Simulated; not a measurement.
**What do other settings change for generalised stacking fault on (111) (glide set) of a Ge-Sn solid solution (48 atoms)?**

The cell holds 48 atoms: 34 Ge and 14 Sn. Its edges and angles: a = 8.334 Å, b = 7.218 Å, c = 20.867 Å, α = 90.0°, β = 79.5°, γ = 90.0°. It derives from Ge and Sn. Diamond-structure Ge lattice (a = 5.8932 Å, the value set for the mixture), cell with z along [111], 2 x 1 x 2 periods; the third cell vector is tilted by 0.917 of 1/2[1-10] and lengthened by 0.1 Å, so the cell holds one fault (glide set); displaced by a Gaussian of 0.01 Å; 14 of 48 Ge sites given to Sn at random (lattice constant by Vegard's rule between Ge and Sn).

Geometry: as in the input.

Reference run: Kohn-Sham DFT, PBE, PAW (set soft_2), plane waves, cutoff 420 eV, k-mesh 2×2×1, gaussian smearing of 0.05 eV.

| Item | Value |
| --- | --- |
| r.m.s. force component | 1.059 eV/Å |
| pressure | 5.836 GPa |
| spacing of highest filled and lowest empty level | 0.0544 eV |
| SCF cycles | 8 |
| time | 2 min on 4 threads of Arm Neoverse V1, shared host |

Q: Estimate how much each variant changes the results, and its time and memory.
- cutoff 250 eV
- functional PBEsol
- support functions medium
- Γ point alone
- support functions low
- functional revPBE
- dispersion D3(BJ)
- spin polarised

Differences are against the plane-wave reference (Kohn-Sham DFT, PBE, PAW (set soft_2), plane waves), whose r.m.s. force component is 1.06 eV/Å. Energies are set beside the reference only for runs with its functional, potentials and electron count. The program adds a Pulay correction for the finite basis to its stress, so pressure follows the cutoff otherwise than in a code without one. Times are for 4 threads of Arm Neoverse V1, shared host. The reference's time includes the DOS, ELF and grids, which some other runs skip.

| run | Δ force, r.m.s. (meV/Å) | share of r.m.s. force (%) | Δ energy (meV/atom) | Δ pressure (GPa) | cycles | time | host memory (GiB) |
| --- | --- | --- | --- | --- | --- | --- | --- |
| reference | - | - | - | - | 8 | 2 min | 5.4 |
| cutoff 250 eV | 32.6 | 3.08 | 1033 | -0.868 | 9 | 61 s | 4.1 |
| functional PBEsol | 40.4 | 3.82 | - | -2.76 | 8 | 1.9 min | 5.4 |
| support functions medium | 0.417 | 0.0394 | -1.36 | 5.0e-4 | 12 | 2.8 min | 2.6 |
| Γ point alone | 257 | 24.3 | 269 | 2.29 | 12 | 25 s | 1.7 |
| support functions low | 0.433 | 0.0409 | -1.36 | 0.0017 | 11 | 2.5 min | 2.6 |
| functional revPBE | 22.9 | 2.16 | - | 1.17 | 8 | 1.8 min | 5.4 |
| dispersion D3(BJ) | 53.3 | 5.03 | - | -1.69 | 8 | 1.7 min | 5.4 |
| spin polarised § | 0.01 | 9.0e-4 | 0 | 0 | 17 | 3 min | 6.2 |

§ No starting moments were typed, so this run doesn't test for magnetism.

Among the changes of functional, dispersion, potentials or spin set against this reference that can be judged, dispersion D3(BJ) moves the forces most, by 53 meV/Å r.m.s. (5.0 %). Left aside here: spin polarised (0.01 meV/Å). Among numerical settings the force difference runs from 0.42 meV/Å (support functions medium) to 257 meV/Å (Γ point alone). At 48 atoms the fastest of the runs at a preset level, support functions low, takes roughly 1.2 times the time of plane waves (whose run also made extra analyses, so the like-for-like ratio is larger), in 11 SCF cycles against 8. Differences between support functions and plane waves include what basis error the plane-wave run still has. 

[Hosts, paths, dates, database ids (printed as entryN), source tags and the programs' standing remarks are cut or masked in the printed files.]
